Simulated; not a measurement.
Records of electronic-structure calculations.

**Ba2MgAl2Sn2: relaxing a made-up structure**

Symmetry: Immm, No. 71, orthorhombic system. Conventional cell: a = 4.562 Å, b = 5.069 Å, c = 20.266 Å, α = 90.00°, β = 90.00°, γ = 90.00°. Ba has 2 Al at 3.47 Å and 5 Sn at 3.52 to 3.82 Å nearest. Nearest to Sn lie 2 Al at 2.73 Å and 5 Ba at 3.52 to 3.82 Å and 2 Mg at 3.72 Å. Al has 1 Al at 2.43 Å and 2 Sn at 2.73 Å and 2 Ba at 3.47 Å nearest. Nearest to Mg lie 8 Al at 3.62 Å and 4 Sn at 3.72 Å. Farther neighbours are not listed.

```
method               : DFT, PBE, plane-wave PAW, files of the set soft_1, scalar-relativistic, no spin, cell and ions relaxed at zero pressure; PAW set soft_1 (and 1 further level or step)
program              : unnamed code
settings of one run  : cutoff 420 eV, 8×8×8 k-mesh, Fermi-Dirac occupations, smearing width 0.05 eV, PAW set soft 1
cost                 : 2 runs, 91 s in all on 4 threads of Intel Xeon Platinum 8375C at 2.90GHz (Ice Lake), shared host (the runs of this entry)
notes                : Bands cross the Fermi level, so it is a metal or semimetal at this level. Spin-orbit coupling is left out, which can matter for elements this heavy.
space group, relaxed : Immm
conventional cell    : a = 4.562, b = 5.069, c = 20.266 Å; α = 90.0°, β = 90.0°, γ = 90.0°
volume per atom      : 33.48 Å³ (guess 30.12)
```

Ba2MgAl2Sn2 relaxes to Immm with a = 4.562, b = 5.069 and c = 20.266 Å. The guessed volume was 10 % too small.

[Logs are printed without paths, hosts, clocks, repeated set-up lines and the standing remarks that a program may print on its own settings, such as how far it seeks lower states.]

[Hosts, paths, dates, database ids (printed as entryN), source tags and the programs' standing remarks are cut or masked in the printed files.]
